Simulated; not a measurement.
Records of electronic-structure calculations.

**Pd in Au(111), 2x2: scattering by a point defect**

The cell holds 44 atoms: 43 Au and 1 Pd. Cell: a = 5.768 Å, b = 5.768 Å, c = 25.954 Å, α = 86.8°, β = 93.2°, γ = 120.0°. It derives from Au. Regions: lead, 24 atoms (24 Au); scattering region, 20 atoms (19 Au and 1 Pd). The structure is stacked along c, and the current runs across the ab planes.

```
method                                                            : plane-wave DFT, PBE, PAW files; relaxation with the lead's layers held; PAW set soft_1 (and 2 further levels or steps)
program                                                           : unnamed code
settings of one run                                               : cutoff 420 eV, 5×5×1 k-mesh, Fermi-Dirac occupations, smearing width 0.1 eV, face Au(111), defect Pd, site substitutional, lateral cell 2x2, PAW set soft 1
cost                                                              : 3 runs, 31 min in all on 4 threads of Arm Neoverse N1, shared host (the runs of this entry)
notes                                                             : This run has no spin polarisation although its electron count is odd. Spin-orbit coupling is left out, which matters for Au.
share of channels that pass, rigid                                : 0.944
area resistance, rigid                                            : 0.0687 fΩ m²
resistivity per at.% from the area resistance, times 3/4, rigid   : 0.875 µΩ cm
share of channels that pass, relaxed                              : 0.943
area resistance, relaxed                                          : 0.0702 fΩ m²
resistivity per at.% from the area resistance, times 3/4, relaxed : 0.894 µΩ cm
```

The plane of defects adds 0.070 fΩ m². Scaled to one atomic per cent that is 1.2 µΩ cm as it stands and 0.89 with the factor 3/4 for isotropic scattering on a spherical Fermi surface. These are rough estimates of the dilute value, not bounds. One Pd in each 2x2 cell reflects 5.7 % of the lead's channels.

[Logs are printed without paths, hosts, clocks, repeated set-up lines and the standing remarks that a program may print on its own settings, such as how far it seeks lower states.]

[Hosts, paths, dates, database ids (printed as entryN), source tags and the programs' standing remarks are cut or masked in the printed files.]
